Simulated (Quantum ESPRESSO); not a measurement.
# Au(100), 5 layers: parallel layout and speed, part 2 of 3

Aim: which layout of ranks, pools and threads brings Au(100), 5 layers to self-consistency fastest, and whether the result stays the same.

Quantum ESPRESSO 7.5; plane-wave DFT, PBE, GBRV ultrasoft pseudopotentials.

So far. Step 2 (SCF with pw.x: 4 ranks, 4 pools, 1 thread a rank): Inside the slab this potential holds the local part of the pseudopotentials, which can be repulsive at the nuclei; only its value in the vacuum has a meaning of its own.

## Step 3: Ground state: 4 ranks, 2 pools, 1 thread a rank

The input, c1.in:

```
&control
  prefix = 'c1'
  outdir = './out'
  pseudo_dir = './pseudo'
  calculation = 'scf'
  tprnfor = .true.
/
&system
  ibrav = 0
  nat = 5
  ntyp = 1
  ecutwfc = 40
  ecutrho = 200
  occupations = 'smearing'
  smearing = 'mv'
  degauss = 0.02
  assume_isolated = 'esm'
  esm_bc = 'bc1'
/
&electrons
  conv_thr = 1e-07
  mixing_beta = 0.4
  electron_maxstep = 120
  mixing_mode = 'local-TF'
/
ATOMIC_SPECIES
  Au  196.9666  au_pbe_v1.uspp.F.UPF
CELL_PARAMETERS angstrom
  2.88499566724111 0.00000000000000 0.00000000000000
  0.00000000000000 2.88499566724111 0.00000000000000
  0.00000000000000 0.00000000000000 24.16000000000000
ATOMIC_POSITIONS crystal
  Au  0.000000000000 0.000000000000 -0.168874172185
  Au  0.500000000000 0.500000000000 -0.084437086093
  Au  0.000000000000 0.000000000000 0.000000000000
  Au  0.500000000000 0.500000000000 0.084437086093
  Au  0.000000000000 0.000000000000 0.168874172185
K_POINTS automatic
  8 8 1 0 0 0
```

On the command line:

```console
> OMP_NUM_THREADS=1 mpirun -n 4 pw.x -nk 2 -in c1.in > c1.out
```

Log:

```text
[banner, memory and clock lines left out]
Program PWSCF v.7.5 starts
[...]
Message from routine setup:
[...]
number of electrons       =        55.00
     number of Kohn-Sham states=           34
     kinetic-energy cutoff     =      40.0000  Ry
     charge density cutoff     =     200.0000  Ry
[...]
number of k points=    15  Marzari-Vanderbilt smearing, width (Ry)=  0.0200
[...]
Dense  grid:    64925 G-vectors     FFT dimensions: (  25,  25, 216)
[...]
negative rho (up, down):  6.062E-05 0.000E+00
     Starting wfcs are   45 randomized atomic wfcs
[...]
negative rho (up, down):  2.311E-03 0.000E+00
[...]
estimated scf accuracy    <       0.26441025 Ry
[...]
negative rho (up, down):  7.961E-03 0.000E+00
[...]
estimated scf accuracy    <       0.11060763 Ry
[...]
negative rho (up, down):  7.746E-03 0.000E+00
[...]
estimated scf accuracy    <       0.00208540 Ry
[...]
negative rho (up, down):  7.238E-03 0.000E+00
[...]
estimated scf accuracy    <       0.00239456 Ry
[...]
negative rho (up, down):  5.270E-03 0.000E+00
[...]
estimated scf accuracy    <       0.00143776 Ry
[...]
negative rho (up, down):  3.902E-03 0.000E+00
[...]
estimated scf accuracy    <       0.00024420 Ry
[...]
negative rho (up, down):  3.954E-03 0.000E+00
[...]
estimated scf accuracy    <       0.00015921 Ry
[...]
negative rho (up, down):  2.913E-03 0.000E+00
[...]
estimated scf accuracy    <       0.00009148 Ry
[...]
negative rho (up, down):  1.750E-03 0.000E+00
[...]
estimated scf accuracy    <       0.00013574 Ry
[...]
negative rho (up, down):  7.315E-04 0.000E+00
[...]
estimated scf accuracy    <       0.00003541 Ry
[...]
negative rho (up, down):  4.223E-04 0.000E+00
[...]
estimated scf accuracy    <       0.00005312 Ry
[...]
negative rho (up, down):  6.614E-05 0.000E+00
[...]
estimated scf accuracy    <       0.00013438 Ry
[...]
negative rho (up, down):  6.816E-05 0.000E+00
[...]
estimated scf accuracy    <       0.00001178 Ry
[...]
negative rho (up, down):  6.688E-05 0.000E+00
[...]
estimated scf accuracy    <       0.00002184 Ry
[...]
negative rho (up, down):  7.840E-05 0.000E+00
[...]
estimated scf accuracy    <       0.00001201 Ry
[...]
negative rho (up, down):  8.129E-05 0.000E+00
[...]
estimated scf accuracy    <       0.00000060 Ry
[...]
negative rho (up, down):  8.835E-05 0.000E+00
[...]
estimated scf accuracy    <       0.00000094 Ry
[...]
negative rho (up, down):  9.898E-05 0.000E+00
[...]
estimated scf accuracy    <       0.00000193 Ry
[...]
negative rho (up, down):  9.328E-05 0.000E+00
[...]
estimated scf accuracy    <       0.00000229 Ry
[...]
negative rho (up, down):  9.182E-05 0.000E+00
[...]
estimated scf accuracy    <       0.00000148 Ry
[...]
negative rho (up, down):  9.314E-05 0.000E+00
[...]
estimated scf accuracy    <       0.00000149 Ry
[...]
negative rho (up, down):  9.318E-05 0.000E+00
[...]
estimated scf accuracy    <       0.00000151 Ry
[...]
negative rho (up, down):  9.153E-05 0.000E+00
[...]
estimated scf accuracy    <       0.00000150 Ry
[...]
negative rho (up, down):  9.417E-05 0.000E+00
[...]
estimated scf accuracy    <       0.00000150 Ry
[...]
negative rho (up, down):  6.456E-05 0.000E+00
[...]
estimated scf accuracy    <       0.00000158 Ry
[...]
negative rho (up, down):  5.699E-05 0.000E+00
[...]
estimated scf accuracy    <       0.00000060 Ry
[...]
negative rho (up, down):  8.976E-05 0.000E+00
[...]
estimated scf accuracy    <       0.00000047 Ry
[...]
negative rho (up, down):  8.268E-05 0.000E+00
[...]
estimated scf accuracy    <       0.00000032 Ry
[...]
negative rho (up, down):  9.726E-05 0.000E+00
[...]
estimated scf accuracy    <       0.00000020 Ry
[...]
negative rho (up, down):  9.749E-05 0.000E+00
[...]
estimated scf accuracy    <       0.00000020 Ry
[...]
negative rho (up, down):  9.894E-05 0.000E+00
[...]
estimated scf accuracy    <       0.00000011 Ry
[...]
negative rho (up, down):  9.551E-05 0.000E+00
[...]
estimated scf accuracy    <       0.00000025 Ry
[...]
negative rho (up, down):  9.503E-05 0.000E+00
[...]
the Fermi energy is    -5.0425 ev
!    total energy              =    -574.87059074 Ry
     estimated scf accuracy    <       0.00000006 Ry
     smearing contrib. (-TS)   =      -0.00104242 Ry
     internal energy E=F+TS    =    -574.86954832 Ry
[...]
one-electron contribution =    8186.38139230 Ry
     hartree contribution      =   -4065.65273876 Ry
     xc contribution           =    -311.19187615 Ry
     ewald contribution        =   -4384.40632571 Ry
     convergence has been achieved in  33 iterations
     negative rho (up, down):  9.503E-05 0.000E+00
[...]
Total force =     0.020676     Total SCF correction =     0.001841
[...]
```

Run time: 94 s. Hardware: 4 MPI ranks of Intel Xeon Platinum 8259CL at 2.50GHz (Skylake/Cascade Lake), shared host; peak memory 0.69 GiB; 6.2 min of CPU time.

Read from the output:

- Fermi energy: -5.043 eV
- vacuum line at the upper end of the cell, over the Fermi level: 5.043 eV

The program's own clock; routines nest. Time by routine:

```
     routine  wall time (s)  calls
       PWSCF           93.2      1
   electrons          90.84      1
     c_bands          64.83     34
     cegterg          57.99    272
       h_psi          43.94   1542
        fftw          37.71  71156
    vloc_psi          36.49   1542
    sum_band          13.69     34
     mix_rho           6.02     34
        newd            5.3     34
      calbec           5.16   1846
h_psi:calbec           4.01   1542
        ffts           3.38   3918
  add_vuspsi           3.21   1542
```

Counted from each run's own zero (the Fermi level), the vacuum level differs from the first run's by +0 meV.

## Step 4: Self-consistent run: 4 ranks, 1 pool, 1 thread a rank

c2.in, as its differences from the input of step 3:

```diff
@@ -1,3 +1,3 @@
 &control
-  prefix = 'c1'
+  prefix = 'c2'
   outdir = './out'
```

On the command line:

```console
> OMP_NUM_THREADS=1 mpirun -n 4 pw.x -nk 1 -in c2.in > c2.out
```

Log:

```text
[banner, memory and clock lines left out]
Program PWSCF v.7.5 starts
[...]
Message from routine setup:
[...]
number of electrons       =        55.00
     number of Kohn-Sham states=           34
     kinetic-energy cutoff     =      40.0000  Ry
     charge density cutoff     =     200.0000  Ry
[...]
number of k points=    15  Marzari-Vanderbilt smearing, width (Ry)=  0.0200
[...]
Dense  grid:    64925 G-vectors     FFT dimensions: (  25,  25, 216)
[...]
negative rho (up, down):  6.062E-05 0.000E+00
     Starting wfcs are   45 randomized atomic wfcs
[...]
negative rho (up, down):  2.293E-03 0.000E+00
[...]
estimated scf accuracy    <       0.26301624 Ry
[...]
negative rho (up, down):  7.885E-03 0.000E+00
[...]
estimated scf accuracy    <       0.11027839 Ry
[...]
negative rho (up, down):  7.685E-03 0.000E+00
[...]
estimated scf accuracy    <       0.00208364 Ry
[...]
negative rho (up, down):  7.153E-03 0.000E+00
[...]
estimated scf accuracy    <       0.00223168 Ry
[...]
negative rho (up, down):  5.250E-03 0.000E+00
[...]
estimated scf accuracy    <       0.00129226 Ry
[...]
negative rho (up, down):  3.883E-03 0.000E+00
[...]
estimated scf accuracy    <       0.00021181 Ry
[...]
negative rho (up, down):  3.921E-03 0.000E+00
[...]
estimated scf accuracy    <       0.00013940 Ry
[...]
negative rho (up, down):  2.832E-03 0.000E+00
[...]
estimated scf accuracy    <       0.00008281 Ry
[...]
negative rho (up, down):  1.706E-03 0.000E+00
[...]
estimated scf accuracy    <       0.00011798 Ry
[...]
negative rho (up, down):  6.487E-04 0.000E+00
[...]
estimated scf accuracy    <       0.00004490 Ry
[...]
negative rho (up, down):  4.370E-04 0.000E+00
[...]
estimated scf accuracy    <       0.00005161 Ry
[...]
negative rho (up, down):  1.177E-04 0.000E+00
[...]
estimated scf accuracy    <       0.00011854 Ry
[...]
negative rho (up, down):  6.477E-05 0.000E+00
[...]
estimated scf accuracy    <       0.00001074 Ry
[...]
negative rho (up, down):  6.459E-05 0.000E+00
[...]
estimated scf accuracy    <       0.00000690 Ry
[...]
negative rho (up, down):  8.498E-05 0.000E+00
[...]
estimated scf accuracy    <       0.00000255 Ry
[...]
negative rho (up, down):  8.811E-05 0.000E+00
[...]
estimated scf accuracy    <       0.00000018 Ry
[...]
negative rho (up, down):  8.983E-05 0.000E+00
[...]
estimated scf accuracy    <       0.00000043 Ry
[...]
negative rho (up, down):  9.504E-05 0.000E+00
[...]
the Fermi energy is    -5.0431 ev
!    total energy              =    -574.87059070 Ry
     estimated scf accuracy    <       0.00000009 Ry
     smearing contrib. (-TS)   =      -0.00104271 Ry
     internal energy E=F+TS    =    -574.86954799 Ry
[...]
one-electron contribution =    8186.41310949 Ry
     hartree contribution      =   -4065.68476187 Ry
     xc contribution           =    -311.19156991 Ry
     ewald contribution        =   -4384.40632571 Ry
     convergence has been achieved in  18 iterations
     negative rho (up, down):  9.504E-05 0.000E+00
[...]
Total force =     0.019552     Total SCF correction =     0.001868
[...]
```

The job ended after 58 s (4 MPI ranks; peak memory 0.64 GiB; 3.8 min of CPU time).

This step gave:

| Quantity | Value |
| --- | --- |
| vacuum line at the lower end of the cell, over the Fermi level | 5.043 eV |

The program's own clock; routines nest. Time by routine:

```
     routine  wall time (s)  calls
       PWSCF          57.23      1
   electrons          54.83      1
     c_bands          42.68     19
     cegterg          40.37    285
       h_psi             29   2121
        fftw          24.84  88324
    vloc_psi          23.99   2121
    sum_band           7.38     19
      calbec           3.45   2466
     cdiaghg            3.2   2091
        newd           2.99     19
h_psi:calbec           2.78   2121
  add_vuspsi           2.08   2121
       s_psi           1.99   2121
```

Counted from each run's own zero (the Fermi level), the vacuum level differs from the first run's by +1 meV.

## Step 5: Ground state: 2 ranks, 2 pools, 2 threads a rank

c3.in, as its differences from the input of step 4:

```diff
@@ -1,3 +1,3 @@
 &control
-  prefix = 'c2'
+  prefix = 'c3'
   outdir = './out'
```

On the command line:

```console
> OMP_NUM_THREADS=2 mpirun -n 2 pw.x -nk 2 -in c3.in > c3.out
```

Log:

```text
[banner, memory and clock lines left out]
Program PWSCF v.7.5 starts
[...]
Message from routine setup:
[...]
number of electrons       =        55.00
     number of Kohn-Sham states=           34
     kinetic-energy cutoff     =      40.0000  Ry
     charge density cutoff     =     200.0000  Ry
[...]
number of k points=    15  Marzari-Vanderbilt smearing, width (Ry)=  0.0200
[...]
Dense  grid:    64925 G-vectors     FFT dimensions: (  25,  25, 216)
[...]
negative rho (up, down):  6.062E-05 0.000E+00
     Starting wfcs are   45 randomized atomic wfcs
[...]
negative rho (up, down):  2.311E-03 0.000E+00
[...]
estimated scf accuracy    <       0.26332649 Ry
[...]
negative rho (up, down):  7.954E-03 0.000E+00
[...]
estimated scf accuracy    <       0.11043203 Ry
[...]
negative rho (up, down):  7.751E-03 0.000E+00
[...]
estimated scf accuracy    <       0.00210938 Ry
[...]
negative rho (up, down):  7.221E-03 0.000E+00
[...]
estimated scf accuracy    <       0.00218638 Ry
[...]
negative rho (up, down):  5.267E-03 0.000E+00
[...]
estimated scf accuracy    <       0.00128240 Ry
[...]
negative rho (up, down):  3.888E-03 0.000E+00
[...]
estimated scf accuracy    <       0.00020602 Ry
[...]
negative rho (up, down):  3.950E-03 0.000E+00
[...]
estimated scf accuracy    <       0.00013098 Ry
[...]
negative rho (up, down):  2.859E-03 0.000E+00
[...]
estimated scf accuracy    <       0.00007613 Ry
[...]
negative rho (up, down):  1.644E-03 0.000E+00
[...]
estimated scf accuracy    <       0.00014309 Ry
[...]
negative rho (up, down):  7.040E-04 0.000E+00
[...]
estimated scf accuracy    <       0.00005926 Ry
[...]
negative rho (up, down):  4.881E-04 0.000E+00
[...]
estimated scf accuracy    <       0.00004428 Ry
[...]
negative rho (up, down):  1.382E-04 0.000E+00
[...]
estimated scf accuracy    <       0.00011398 Ry
[...]
negative rho (up, down):  7.620E-05 0.000E+00
[...]
estimated scf accuracy    <       0.00005867 Ry
[...]
negative rho (up, down):  5.712E-05 0.000E+00
[...]
estimated scf accuracy    <       0.00000158 Ry
[...]
negative rho (up, down):  7.114E-05 0.000E+00
[...]
estimated scf accuracy    <       0.00003174 Ry
[...]
negative rho (up, down):  7.249E-05 0.000E+00
[...]
estimated scf accuracy    <       0.00000160 Ry
[...]
negative rho (up, down):  8.447E-05 0.000E+00
[...]
estimated scf accuracy    <       0.00000388 Ry
[...]
negative rho (up, down):  9.143E-05 0.000E+00
[...]
estimated scf accuracy    <       0.00000228 Ry
[...]
negative rho (up, down):  9.001E-05 0.000E+00
[...]
estimated scf accuracy    <       0.00000061 Ry
[...]
negative rho (up, down):  9.178E-05 0.000E+00
[...]
estimated scf accuracy    <       0.00000044 Ry
[...]
negative rho (up, down):  9.501E-05 0.000E+00
[...]
the Fermi energy is    -5.0424 ev
!    total energy              =    -574.87059073 Ry
     estimated scf accuracy    <       0.00000002 Ry
     smearing contrib. (-TS)   =      -0.00104229 Ry
     internal energy E=F+TS    =    -574.86954844 Ry
[...]
one-electron contribution =    8186.39087570 Ry
     hartree contribution      =   -4065.66220743 Ry
     xc contribution           =    -311.19189101 Ry
     ewald contribution        =   -4384.40632571 Ry
     convergence has been achieved in  21 iterations
     negative rho (up, down):  9.501E-05 0.000E+00
[...]
Total force =     0.020068     Total SCF correction =     0.000894
[...]
```

It took 3.6 min on 2 MPI ranks; peak memory 0.59 GiB; 8.5 min of CPU time.

Read from the output:

```
Fermi energy                                                   : -5.042 eV
vacuum line at the lower end of the cell, over the Fermi level : 5.042 eV
vacuum line at the upper end of the cell, over the Fermi level : 5.042 eV
```

The program's own clock; routines nest. Time by routine:

```
     routine  wall time (s)  calls
       PWSCF          218.3      1
   electrons          211.3      1
     c_bands          174.2     22
     cegterg          162.5    177
        fftw          150.7  55660
       h_psi          150.4   1315
    vloc_psi          143.5   1315
    sum_band          25.07     22
        newd           6.59     22
    init_run           5.94      1
     mix_rho           4.48     22
      calbec           4.36   1523
h_psi:calbec           3.51   1315
     wfcinit           3.29      1
```

Counted from each run's own zero (the Fermi level), the vacuum level differs from the first run's by +0 meV.

## Step 6: Ground state: 2 ranks, 1 pool, 2 threads a rank

c4.in, as its differences from the input of step 5:

```diff
@@ -1,3 +1,3 @@
 &control
-  prefix = 'c3'
+  prefix = 'c4'
   outdir = './out'
```

On the command line:

```console
> OMP_NUM_THREADS=2 mpirun -n 2 pw.x -nk 1 -in c4.in > c4.out
```

Log:

```text
[banner, memory and clock lines left out]
Program PWSCF v.7.5 starts
[...]
Message from routine setup:
[...]
number of electrons       =        55.00
     number of Kohn-Sham states=           34
     kinetic-energy cutoff     =      40.0000  Ry
     charge density cutoff     =     200.0000  Ry
[...]
number of k points=    15  Marzari-Vanderbilt smearing, width (Ry)=  0.0200
[...]
Dense  grid:    64925 G-vectors     FFT dimensions: (  25,  25, 216)
[...]
negative rho (up, down):  6.062E-05 0.000E+00
     Starting wfcs are   45 randomized atomic wfcs
[...]
negative rho (up, down):  2.285E-03 0.000E+00
[...]
estimated scf accuracy    <       0.26379886 Ry
[...]
negative rho (up, down):  7.895E-03 0.000E+00
[...]
estimated scf accuracy    <       0.11037358 Ry
[...]
negative rho (up, down):  7.707E-03 0.000E+00
[...]
estimated scf accuracy    <       0.00210339 Ry
[...]
negative rho (up, down):  7.170E-03 0.000E+00
[...]
estimated scf accuracy    <       0.00225679 Ry
[...]
negative rho (up, down):  5.283E-03 0.000E+00
[...]
estimated scf accuracy    <       0.00129896 Ry
[...]
negative rho (up, down):  3.980E-03 0.000E+00
[...]
estimated scf accuracy    <       0.00023120 Ry
[...]
negative rho (up, down):  4.010E-03 0.000E+00
[...]
estimated scf accuracy    <       0.00012419 Ry
[...]
negative rho (up, down):  2.827E-03 0.000E+00
[...]
estimated scf accuracy    <       0.00007652 Ry
[...]
negative rho (up, down):  1.735E-03 0.000E+00
[...]
estimated scf accuracy    <       0.00014127 Ry
[...]
negative rho (up, down):  7.599E-04 0.000E+00
[...]
estimated scf accuracy    <       0.00003088 Ry
[...]
negative rho (up, down):  6.108E-04 0.000E+00
[...]
estimated scf accuracy    <       0.00007410 Ry
[...]
negative rho (up, down):  9.948E-05 0.000E+00
[...]
estimated scf accuracy    <       0.00009941 Ry
[...]
negative rho (up, down):  6.696E-05 0.000E+00
[...]
estimated scf accuracy    <       0.00000237 Ry
[...]
negative rho (up, down):  6.326E-05 0.000E+00
[...]
estimated scf accuracy    <       0.00002501 Ry
[...]
negative rho (up, down):  8.018E-05 0.000E+00
[...]
estimated scf accuracy    <       0.00001897 Ry
[...]
negative rho (up, down):  8.626E-05 0.000E+00
[...]
estimated scf accuracy    <       0.00000111 Ry
[...]
negative rho (up, down):  8.544E-05 0.000E+00
[...]
estimated scf accuracy    <       0.00000100 Ry
[...]
negative rho (up, down):  8.819E-05 0.000E+00
[...]
estimated scf accuracy    <       0.00000034 Ry
[...]
negative rho (up, down):  9.503E-05 0.000E+00
[...]
the Fermi energy is    -5.0429 ev
!    total energy              =    -574.87059073 Ry
     estimated scf accuracy    <       0.00000002 Ry
     smearing contrib. (-TS)   =      -0.00104252 Ry
     internal energy E=F+TS    =    -574.86954821 Ry
[...]
one-electron contribution =    8186.39154624 Ry
     hartree contribution      =   -4065.66295263 Ry
     xc contribution           =    -311.19181612 Ry
     ewald contribution        =   -4384.40632571 Ry
     convergence has been achieved in  19 iterations
     negative rho (up, down):  9.503E-05 0.000E+00
[...]
Total force =     0.020302     Total SCF correction =     0.000737
[...]
```

Elapsed: 94 s, on 2 MPI ranks; peak memory 0.55 GiB; 4.4 min of CPU time.

This step gave:

| Property | Result |
| --- | --- |
| Fermi energy | -5.043 eV |
| vacuum line at the lower end of the cell, over the Fermi level | 5.043 eV |
| vacuum line at the upper end of the cell, over the Fermi level | 5.043 eV |

The program's own clock; routines nest. Time by routine:

```
     routine  wall time (s)  calls
       PWSCF          93.55      1
   electrons          90.18      1
     c_bands          68.81     20
     cegterg          64.02    300
       h_psi          49.96   2239
    vloc_psi          43.88   2239
        fftw          41.34  94544
    sum_band          12.46     20
        newd           5.92     20
      calbec           3.97   2599
     cdiaghg            3.5   2209
h_psi:calbec            3.2   2239
     mix_rho           2.67     20
  add_vuspsi           2.67   2239
```

Counted from each run's own zero (the Fermi level), the vacuum level differs from the first run's by +1 meV.

[end of part 2 of 3]

[Logs are printed without paths, hosts, clocks, repeated set-up lines and the standing remarks that a program may print on its own settings, such as how far it seeks lower states.]

[Hosts, paths, dates, database ids (printed as entryN), source tags and the programs' standing remarks are cut or masked in the printed files.]

[Maps of the electrostatic potential energy from the unnamed code leave out the sawtooth potential of an applied field or a dipole correction, so their vacuum need not be flat; planar profiles and work functions include it.]
